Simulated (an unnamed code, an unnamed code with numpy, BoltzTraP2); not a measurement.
# LuInP2 (invented, CuAu-ordered zincblende type): Seebeck coefficient, 300 K against p-type doping, fitted and tested on a withheld row

System: LuInP2 (invented, CuAu-ordered zincblende type), 1 In, 1 Lu and 2 P in the cell, space group P-4m2. Cell as run: a = 4.189, b = 4.189, c = 5.984 Å, angles 90.0, 90.0, 90.0°, 4 atoms. From the study “Band extrema and thermoelectric coefficients of LuInP2 (invented, CuAu-ordered zincblende type)”.

Method: DFT LDA, scalar-relativistic, plane waves, PAW (unnamed code). Settings shared by all rows: cutoff 420 eV. Semilocal functionals usually give gaps that are too small, and light masses that are too light along with them. Spin–orbit coupling is left out, which can shift and split bands of the heavier elements. The structure was built on a prototype and is not known to exist; its stability against other structures was not tested.

Boltzmann transport in rigid bands with a constant relaxation time, without phonon drag. Mean of the diagonal.

Results; the value marked ? is withheld:

```csv
p-type doping (cm⁻³),"Seebeck coefficient, 300 K (μV/K)"
1.000e17,767.1
1.000e18,?
3.000e18,474.4
1.000e19,371.5
3.000e19,279.3
1.000e20,184.1
3.000e20,110.8
1.000e21,57.0
```

Q: Fit the rows given and predict the Seebeck coefficient, 300 K at p-type doping = 1.000e18 cm⁻³.

**Law.** For a non-degenerate semiconductor the Seebeck coefficient moves by (k/e) ln 10 = 198 μV/K for each decade of carriers, a straight line in log10 n. Only rows with |S| over 200 μV/K (a picked bound, near the onset of degeneracy) and past any maximum of |S| are used. In symbols, S = c0 + c1 log10 n, with Seebeck coefficient, 300 K in μV/K.

**Fit.** Least squares on 4 rows: the means are 18.4885 for log10 n and 473.075 for the value; the sums about the means are Sxx = 3.45453 and Sxy = -681.174. So c1 = Sxy/Sxx = -197.183 and c0 = 473.075 − c1 × 18.4885 = 4118.69.

```csv
p-type doping (cm⁻³),log10 n,computed,fit,computed − fit
1.000e17,17,767.1,766.58,0.52
3.000e18,18.477,474.4,475.34,-0.94
1.000e19,19,371.5,372.21,-0.71
3.000e19,19.477,279.3,278.16,1.14
```

The slope is -197 μV/K a decade, 99 % of the non-degenerate 198.

**Prediction.** At p-type doping = 1.000e18 cm⁻³, log10 n = 18, so the law predicts 569.40 μV/K. The computed value is 568.8 μV/K, 0.60 below the prediction (0.1 % of it). The row lies between fitted rows, so this is an interpolation. The miss is smaller than the rms residual of the fit, 0.86.

Wall times in the study that this comes from, which may hold more runs than are used here (unnamed code, LDA, LuInP2, 4 atoms, cutoff 420 eV), all on 2 threads of Intel Xeon Platinum 8375C at 2.90GHz (Ice Lake), shared host:

| run | k-mesh | dense mesh | runs | wall time |
| --- | --- | --- | --- | --- |
| SCF | 4×4×4 | – | 1 | 2.8 s |
| cell relaxation | 4×4×4 | – | 1 | 18 s |
| cell relaxation | 6×6×6 | – | 2 | 18 to 25 s each |
| SCF, dense-mesh levels and bands, from a saved state | 6×6×6 | 14×14×10 | 1 | 26 s |
| SCF and states at listed k-points, from a saved state | 6×6×6 | – | 3 | 6.1 to 27 s each |

[Launcher and loader lines and one remark on files are left out of these logs.]

[Logs are printed without paths, hosts, clocks, repeated set-up lines and the standing remarks that a program may print on its own settings, such as how far it seeks lower states.]

[Hosts, paths, dates, database ids (printed as entryN), source tags and the programs' standing remarks are cut or masked in the printed files.]
